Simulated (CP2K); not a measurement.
# NEXAFS of urea from linear-response TDDFT

Wanted: line positions and strengths at the O K and C K edges of urea.

Method: linear-response TDDFT with core-valence separation, all-electron GAPW, in CP2K 2026.2.

This is a report of a sequence of runs, with most program output left out.

### Step 1. The structure

Bond lengths: N1–C2 1.350 Å, C2–N3 1.350 Å, C2–O4 1.219 Å, N1–H5 1.010 Å, N1–H6 1.013 Å, N3–H7 1.013 Å, N3–H8 1.010 Å. Angles: N1–C2–N3 112.9°, N1–C2–O4 123.5°, N3–C2–O4 123.5°, C2–N1–H5 115.4°, C2–N1–H6 112.8°, H5–N1–H6 114.2°, C2–N3–H7 112.8°, C2–N3–H8 115.4°, H7–N3–H8 114.2°.

### Step 2. Relaxing the start structure

The start structure is a rough guess, built from the bonding pattern.

run.inp

```
&GLOBAL
  PROJECT mol
  RUN_TYPE GEO_OPT
  PRINT_LEVEL LOW
  PREFERRED_DIAG_LIBRARY SCALAPACK
&END GLOBAL
&MOTION
  &GEO_OPT
    OPTIMIZER BFGS
    MAX_ITER 60
    MAX_FORCE 6.0E-4
    MAX_DR 6.0E-3
    RMS_DR 3.0E-3
  &END GEO_OPT
&END MOTION
&FORCE_EVAL
  &DFT
    BASIS_SET_FILE_NAME BASIS_MOLOPT_UZH
    POTENTIAL_FILE_NAME POTENTIAL_UZH
    CHARGE 0
    &MGRID
      CUTOFF 320
      REL_CUTOFF 40
    &END MGRID
    &SCF
      EPS_SCF 1.0E-6
      MAX_SCF 60
    &END SCF
    &XC
      &XC_FUNCTIONAL PBE
      &END XC_FUNCTIONAL
    &END XC
  &END DFT
  &SUBSYS
    &CELL
      ABC 11 11 11
      PERIODIC XYZ
    &END CELL
    &TOPOLOGY
      &CENTER_COORDINATES
      &END CENTER_COORDINATES
    &END TOPOLOGY
    &COORD
      N     0.914800   -0.219400    0.673000
      C     0.103400    0.426200   -0.191600
      N    -1.030200   -0.256700   -0.459000
      O     0.366500    1.511700   -0.679600
      H     0.956300   -1.222400    0.561800
      H     1.819900    0.225200    0.767500
      H    -1.696300    0.284600   -0.996700
      H    -1.434400   -0.749300    0.324600
    &END COORD
    &KIND N
      BASIS_SET TZV2P-MOLOPT-PBE-GTH-q5
      POTENTIAL GTH-PBE-q5
    &END KIND
    &KIND C
      BASIS_SET TZV2P-MOLOPT-PBE-GTH-q4
      POTENTIAL GTH-PBE-q4
    &END KIND
    &KIND O
      BASIS_SET TZV2P-MOLOPT-PBE-GTH-q6
      POTENTIAL GTH-PBE-q6
    &END KIND
    &KIND H
      BASIS_SET TZV2P-MOLOPT-PBE-GTH-q1
      POTENTIAL GTH-PBE-q1
    &END KIND
  &END SUBSYS
&END FORCE_EVAL
```

The run is started by

```bash
> OMP_NUM_THREADS=2 cp2k.psmp -i run.inp -o run.out
```

The job ended after 2 min (2 threads of Arm Neoverse V1, shared host; peak memory 0.75 GiB).

The optimisation converged. Bond lengths (Å): N1–C2 1.393, C2–N3 1.392, C2–O4 1.232, N–H 1.015.

### Step 3. O K edge, PBEh(45%), aug-cc-pVDZ

One atom of each bonding pattern is excited: O4 (bonded to C).

run.inp

```
&GLOBAL
  PROJECT mol
  RUN_TYPE ENERGY
  PRINT_LEVEL LOW
  PREFERRED_DIAG_LIBRARY SCALAPACK
&END GLOBAL
&FORCE_EVAL
  &DFT
    BASIS_SET_FILE_NAME EMSL_BASIS_SETS
    POTENTIAL_FILE_NAME POTENTIAL
    AUTO_BASIS RI_XAS MEDIUM
    CHARGE 0
    &MGRID
      CUTOFF 300
      REL_CUTOFF 50
      NGRIDS 5
    &END MGRID
    &QS
      METHOD GAPW
    &END QS
    &POISSON
      PERIODIC NONE
      PSOLVER WAVELET
    &END POISSON
    &SCF
      SCF_GUESS ATOMIC
      EPS_SCF 1.0E-07
      MAX_SCF 60
    &END SCF
    &XC
      &XC_FUNCTIONAL
        &HYB_GGA_XC_PBEH
          _BETA 0.45
        &END HYB_GGA_XC_PBEH
      &END XC_FUNCTIONAL
      &HF
        FRACTION 0.45
        &MEMORY
          MAX_MEMORY 3000
        &END MEMORY
      &END HF
    &END XC
    &XAS_TDP
      &DONOR_STATES
        DEFINE_EXCITED BY_INDEX
        ATOM_LIST 4
        STATE_TYPES 1s
        N_SEARCH 4
        LOCALIZE
      &END DONOR_STATES
      TAMM_DANCOFF T
      N_EXCITED 30
      GRID O 150 200
      &KERNEL
        RI_REGION 3
        &XC_FUNCTIONAL
          &HYB_GGA_XC_PBEH
            _BETA 0.45
          &END HYB_GGA_XC_PBEH
        &END XC_FUNCTIONAL
        &EXACT_EXCHANGE
          FRACTION 0.45
        &END EXACT_EXCHANGE
      &END KERNEL
    &END XAS_TDP
    &LOCALIZE
    &END LOCALIZE
  &END DFT
  &SUBSYS
    &CELL
      ABC 12 12 12
      PERIODIC NONE
    &END CELL
    &TOPOLOGY
      &CENTER_COORDINATES
      &END CENTER_COORDINATES
    &END TOPOLOGY
    &COORD
      N     0.960771   -0.175346    0.691949
      C     0.094750    0.455763   -0.197687
      N    -1.053646   -0.271354   -0.496850
      O     0.322920    1.565492   -0.681050
      H     0.968995   -1.190276    0.719904
      H     1.878069    0.257325    0.728868
      H    -1.765462    0.283788   -0.960289
      H    -1.406397   -0.925392    0.195154
    &END COORD
    &KIND N
      BASIS_SET aug-cc-pVDZ
      POTENTIAL ALL
    &END KIND
    &KIND C
      BASIS_SET aug-cc-pVDZ
      POTENTIAL ALL
    &END KIND
    &KIND O
      BASIS_SET aug-cc-pVDZ
      POTENTIAL ALL
    &END KIND
    &KIND H
      BASIS_SET aug-cc-pVDZ
      POTENTIAL ALL
    &END KIND
  &END SUBSYS
&END FORCE_EVAL
```

Run time: 37 s. Hardware: 2 threads; peak memory 1.2 GiB; 64 s of CPU time.

128 basis functions. The leading line of an atom is its first one with 35 % of the strongest within 2.5 eV of its lowest line over the strength cut. The first lines with a strength over 0.0015, states within 0.01 eV together:

| atom | energy (eV) | states | strength, one atom |
| --- | --- | --- | --- |
| O4 (bonded to C) | 528.04 | 1 | 0.0345 |
|  | 530.91 | 1 | 0.0033 |
|  | 531.23 | 1 | 0.0017 |
|  | 532.74 | 1 | 0.0021 |
|  | 533.20 | 1 | 0.0055 |
|  | 533.99 | 1 | 0.0085 |
|  | 535.59 | 1 | 0.0098 |

On this uncorrected scale the thresholds (GW2X ionisation energy less its shift, from the run below) lie at O4 532.0 eV; lines above them are discretised continuum.

Broadened with Gaussians of full width 0.5 eV, alike atoms added (oscillator strength per eV; rows of zeros left out):

| E (eV) | sum |
| --- | --- |
| 527.50 | 0.003 |
| 527.75 | 0.025 |
| 528.00 | 0.063 |
| 528.25 | 0.040 |
| 528.50 | 0.006 |
| 530.50 | 0.001 |
| 530.75 | 0.005 |
| 531.00 | 0.007 |
| 531.25 | 0.005 |
| 531.50 | 0.003 |
| 531.75 | 0.003 |
| 532.00 | 0.003 |
| 532.25 | 0.002 |
| 532.50 | 0.003 |
| 532.75 | 0.005 |
| 533.00 | 0.008 |
| 533.25 | 0.011 |
| 533.50 | 0.006 |
| 533.75 | 0.012 |
| 534.00 | 0.019 |
| 534.25 | 0.010 |
| 534.50 | 0.002 |
| 534.75 | 0.001 |
| 535.00 | 0.001 |
| 535.25 | 0.006 |
| 535.50 | 0.021 |
| 535.75 | 0.026 |
| 536.00 | 0.019 |
| 536.25 | 0.012 |
| 536.50 | 0.008 |
| 536.75 | 0.012 |
| 537.00 | 0.012 |
| 537.25 | 0.004 |
| 537.50 | 0.001 |
| 537.75 | 0.001 |
| 538.00 | 0.008 |
| 538.25 | 0.023 |
| 538.50 | 0.019 |
| 538.75 | 0.005 |
| 539.00 | 0.008 |
| 539.25 | 0.023 |
| 539.50 | 0.018 |
| 539.75 | 0.003 |
| 540.25 | 0.003 |
| 540.50 | 0.009 |

### Step 4. GW2X correction, O K edge

Changed: GW2X switched on. The orbitals of the earlier run with this functional and basis are copied in, so most of the SCF is skipped.

Edit run.inp of step 3 so:

```diff
@@ -25,3 +25,3 @@
     &SCF
-      SCF_GUESS ATOMIC
+      SCF_GUESS RESTART
       EPS_SCF 1.0E-07
@@ -64,2 +64,4 @@
       &END KERNEL
+      &GW2X
+      &END GW2X
     &END XAS_TDP
```

It took 12 s on 2 threads; peak memory 1.2 GiB; 20 s of CPU time.

The closing ENERGY line (-224.018 Ha) differs from the SCF total energy (-225.069 Ha); it is printed after the GW2X step and isn't used here.

Against PBEh(45%) in aug-cc-pVDZ, the leading line moves by +4.84 eV, to 532.88 eV.

| atom | GW2X shift (eV) | core ionisation energy (eV) | leading line (eV) | term value (eV) |
| --- | --- | --- | --- | --- |
| O4 | 4.84 | 536.83 | 532.88 | 3.95 |

### Step 5. C K edge, PBEh(45%), aug-cc-pVDZ

One atom of each bonding pattern is excited: C2 (bonded to 2 N and O).

Edit run.inp of step 4 so:

```diff
@@ -45,3 +45,3 @@
         DEFINE_EXCITED BY_INDEX
-        ATOM_LIST 4
+        ATOM_LIST 2
         STATE_TYPES 1s
@@ -52,3 +52,3 @@
       N_EXCITED 30
-      GRID O 150 200
+      GRID C 150 200
       &KERNEL
@@ -64,4 +64,2 @@
       &END KERNEL
-      &GW2X
-      &END GW2X
     &END XAS_TDP
```

The job ended after 12 s (2 threads; peak memory 1.3 GiB; 19 s of CPU time).

128 basis functions. The leading line of an atom is its first one with 35 % of the strongest within 2.5 eV of its lowest line over the strength cut. The first lines with a strength over 0.0015, states within 0.01 eV together:

| atom | energy (eV) | states | strength, one atom |
| --- | --- | --- | --- |
| C2 (bonded to 2 N and O) | 284.32 | 1 | 0.0808 |
|  | 288.45 | 1 | 0.0033 |
|  | 289.27 | 1 | 0.0021 |
|  | 289.64 | 1 | 0.0055 |
|  | 289.68 | 1 | 0.0050 |
|  | 290.34 | 1 | 0.0041 |
|  | 291.00 | 2 | 0.0032 |

On this uncorrected scale the thresholds (GW2X ionisation energy less its shift, from the run below) lie at C2 289.7 eV; lines above them are discretised continuum.

Broadened with Gaussians of full width 0.5 eV, alike atoms added (oscillator strength per eV; rows of zeros left out):

| E (eV) | sum |
| --- | --- |
| 283.75 | 0.004 |
| 284.00 | 0.048 |
| 284.25 | 0.142 |
| 284.50 | 0.107 |
| 284.75 | 0.021 |
| 285.00 | 0.001 |
| 287.50 | 0.001 |
| 288.00 | 0.001 |
| 288.25 | 0.004 |
| 288.50 | 0.006 |
| 288.75 | 0.004 |
| 289.00 | 0.003 |
| 289.25 | 0.007 |
| 289.50 | 0.017 |
| 289.75 | 0.018 |
| 290.00 | 0.008 |
| 290.25 | 0.007 |
| 290.50 | 0.006 |
| 290.75 | 0.010 |
| 291.00 | 0.032 |
| 291.25 | 0.039 |
| 291.50 | 0.025 |
| 291.75 | 0.014 |
| 292.00 | 0.004 |
| 292.25 | 0.001 |
| 292.75 | 0.002 |
| 293.00 | 0.010 |
| 293.25 | 0.016 |
| 293.50 | 0.016 |
| 293.75 | 0.032 |
| 294.00 | 0.073 |
| 294.25 | 0.071 |
| 294.50 | 0.034 |
| 294.75 | 0.027 |
| 295.00 | 0.012 |
| 295.25 | 0.002 |
| 295.50 | 0.001 |
| 296.25 | 0.001 |
| 296.50 | 0.001 |
| 297.00 | 0.001 |
| 297.25 | 0.010 |
| 297.50 | 0.029 |
| 297.75 | 0.030 |

### Step 6. GW2X correction, C K edge

Changed: GW2X switched on. The orbitals of the earlier run with this functional and basis are copied in, so most of the SCF is skipped.

Edit run.inp of step 5 so:

```diff
@@ -64,2 +64,4 @@
       &END KERNEL
+      &GW2X
+      &END GW2X
     &END XAS_TDP
```

Run time: 13 s. Hardware: 2 threads; peak memory 1.3 GiB; 20 s of CPU time.

The closing ENERGY line (-224.018 Ha) differs from the SCF total energy (-225.069 Ha); it is printed after the GW2X step and isn't used here.

Against PBEh(45%) in aug-cc-pVDZ, the leading line moves by +6.68 eV, to 291.00 eV.

| atom | GW2X shift (eV) | core ionisation energy (eV) | leading line (eV) | term value (eV) |
| --- | --- | --- | --- | --- |
| C2 | 6.67 | 296.36 | 291.00 | 5.36 |

### Step 7. Another functional, O K edge

Changed: functional from PBEh(45%) to PBEh(60%).

Edit run.inp of step 3 so:

```diff
@@ -32,3 +32,3 @@
         &HYB_GGA_XC_PBEH
-          _BETA 0.45
+          _BETA 0.60
         &END HYB_GGA_XC_PBEH
@@ -36,3 +36,3 @@
       &HF
-        FRACTION 0.45
+        FRACTION 0.6
         &MEMORY
@@ -57,3 +57,3 @@
           &HYB_GGA_XC_PBEH
-            _BETA 0.45
+            _BETA 0.60
           &END HYB_GGA_XC_PBEH
@@ -61,3 +61,3 @@
         &EXACT_EXCHANGE
-          FRACTION 0.45
+          FRACTION 0.6
         &END EXACT_EXCHANGE
```

Elapsed: 36 s, on 2 threads; peak memory 1.3 GiB; 61 s of CPU time.

Against PBEh(45%) in aug-cc-pVDZ, the leading line moves by +5.86 eV, to 533.90 eV; the strength of O4's goes from 0.0345 to 0.0398. The next line of O4 over the strength cut lies 4.00 eV higher, against 2.87.

### Step 8. Another functional, C K edge

Changed: functional from PBEh(45%) to PBE.

Edit run.inp of step 5 so:

```diff
@@ -25,3 +25,3 @@
     &SCF
-      SCF_GUESS RESTART
+      SCF_GUESS ATOMIC
       EPS_SCF 1.0E-07
@@ -31,12 +31,5 @@
       &XC_FUNCTIONAL
-        &HYB_GGA_XC_PBEH
-          _BETA 0.45
-        &END HYB_GGA_XC_PBEH
+        &PBE
+        &END PBE
       &END XC_FUNCTIONAL
-      &HF
-        FRACTION 0.45
-        &MEMORY
-          MAX_MEMORY 3000
-        &END MEMORY
-      &END HF
     &END XC
@@ -56,9 +49,5 @@
         &XC_FUNCTIONAL
-          &HYB_GGA_XC_PBEH
-            _BETA 0.45
-          &END HYB_GGA_XC_PBEH
+          &PBE
+          &END PBE
         &END XC_FUNCTIONAL
-        &EXACT_EXCHANGE
-          FRACTION 0.45
-        &END EXACT_EXCHANGE
       &END KERNEL
```

The job ended after 24 s (2 threads; peak memory 0.98 GiB; 40 s of CPU time).

For C2 the rule picks another line of the list in the two runs, so no shift is given.

### Step 9. Another basis, O K edge

Changed: basis from aug-cc-pVDZ to 6-31G*.

Edit run.inp of step 3 so:

```diff
@@ -88,3 +88,3 @@
     &KIND N
-      BASIS_SET aug-cc-pVDZ
+      BASIS_SET 6-31G*
       POTENTIAL ALL
@@ -92,3 +92,3 @@
     &KIND C
-      BASIS_SET aug-cc-pVDZ
+      BASIS_SET 6-31G*
       POTENTIAL ALL
@@ -96,3 +96,3 @@
     &KIND O
-      BASIS_SET aug-cc-pVDZ
+      BASIS_SET 6-31G*
       POTENTIAL ALL
@@ -100,3 +100,3 @@
     &KIND H
-      BASIS_SET aug-cc-pVDZ
+      BASIS_SET 6-31G*
       POTENTIAL ALL
```

It took 21 s on 2 threads; peak memory 1 GiB; 34 s of CPU time.

Against PBEh(45%) in aug-cc-pVDZ, the leading line moves by +0.06 eV, to 528.10 eV. The next line of O4 over the strength cut lies 4.07 eV higher, against 2.87.

| atom | energy (eV) | states | strength, one atom |
| --- | --- | --- | --- |
| O4 (bonded to C) | 528.10 | 1 | 0.0347 |
|  | 532.17 | 1 | 0.0020 |
|  | 533.41 | 1 | 0.0080 |
|  | 533.48 | 1 | 0.0104 |

### Step 10. Another basis, C K edge

Changed: basis from aug-cc-pVDZ to 6-31G*. The orbitals of the earlier run with this functional and basis are copied in, so most of the SCF is skipped.

Edit run.inp of step 5 so:

```diff
@@ -88,3 +88,3 @@
     &KIND N
-      BASIS_SET aug-cc-pVDZ
+      BASIS_SET 6-31G*
       POTENTIAL ALL
@@ -92,3 +92,3 @@
     &KIND C
-      BASIS_SET aug-cc-pVDZ
+      BASIS_SET 6-31G*
       POTENTIAL ALL
@@ -96,3 +96,3 @@
     &KIND O
-      BASIS_SET aug-cc-pVDZ
+      BASIS_SET 6-31G*
       POTENTIAL ALL
@@ -100,3 +100,3 @@
     &KIND H
-      BASIS_SET aug-cc-pVDZ
+      BASIS_SET 6-31G*
       POTENTIAL ALL
```

Run time: 5.6 s. Hardware: 2 threads; peak memory 1 GiB.

Against PBEh(45%) in aug-cc-pVDZ, the leading line moves by +0.23 eV, to 284.55 eV. The next line of C2 over the strength cut lies 5.91 eV higher, against 4.13.

| atom | energy (eV) | states | strength, one atom |
| --- | --- | --- | --- |
| C2 (bonded to 2 N and O) | 284.55 | 1 | 0.0815 |
|  | 290.46 | 1 | 0.0089 |
|  | 290.48 | 1 | 0.0232 |
|  | 291.44 | 1 | 0.0055 |

### Step 11. Full TDDFT, O K edge

Changed: the Tamm–Dancoff approximation dropped. The orbitals of the earlier run with this functional and basis are copied in, so most of the SCF is skipped.

Edit run.inp of step 3 so:

```diff
@@ -25,3 +25,3 @@
     &SCF
-      SCF_GUESS ATOMIC
+      SCF_GUESS RESTART
       EPS_SCF 1.0E-07
@@ -50,3 +50,3 @@
       &END DONOR_STATES
-      TAMM_DANCOFF T
+      TAMM_DANCOFF F
       N_EXCITED 30
```

Run time: 12 s. Hardware: 2 threads; peak memory 1.2 GiB; 18 s of CPU time.

Against PBEh(45%) in aug-cc-pVDZ, the leading lines stay where they were.

### Step 12. The O K edge level by level

| level | exact exchange (%) | O4 (eV) |
| --- | --- | --- |
| PBEh(45%) | 45 | 528.04 |
| PBEh(60%) | 60 | 533.90 |
| PBEh(45%) + GW2X | 45 | 532.88 |

Leading lines.

### Step 13. The C K edge level by level

| level | exact exchange (%) | C2 (eV) |
| --- | --- | --- |
| PBE | 0 | 273.02* |
| PBEh(45%) | 45 | 284.32 |
| PBEh(45%) + GW2X | 45 | 291.00 |

Leading lines; a star marks one with a weaker line over the strength cut below it.

### Step 14. Summary of results

```yaml
o_1s_ionisation_energy_pbeh_45_gw2x: O4 536.83 eV
c_1s_ionisation_energy_pbeh_45_gw2x: C2 296.36 eV
o_k_edge_leading_lines_pbeh_45_gw2x: O4 532.88 eV
c_k_edge_leading_lines_pbeh_45_gw2x: C2 291.00 eV
```

What this shows: At the O K edge the leading line of O4 moves from 528.0 eV (PBEh(45%)) to 533.9 eV (PBEh(60%)); with GW2X it lies at 532.9 eV (PBEh(45%)). Lines are vertical, at one geometry, with no vibrational structure. GW2X ionisation energies and lines can be off by 1 to 2 eV either way, and a good line position may hide errors that cancel. These values hold no scalar relativity, about 0.4 eV for O 1s. Rydberg lines, and the discretised continuum above threshold, depend on the basis and the box.

[Logs are printed without paths, hosts, clocks, repeated set-up lines and the standing remarks that a program may print on its own settings, such as how far it seeks lower states.]

[Hosts, paths, dates, database ids (printed as entryN), source tags and the programs' standing remarks are cut or masked in the printed files.]
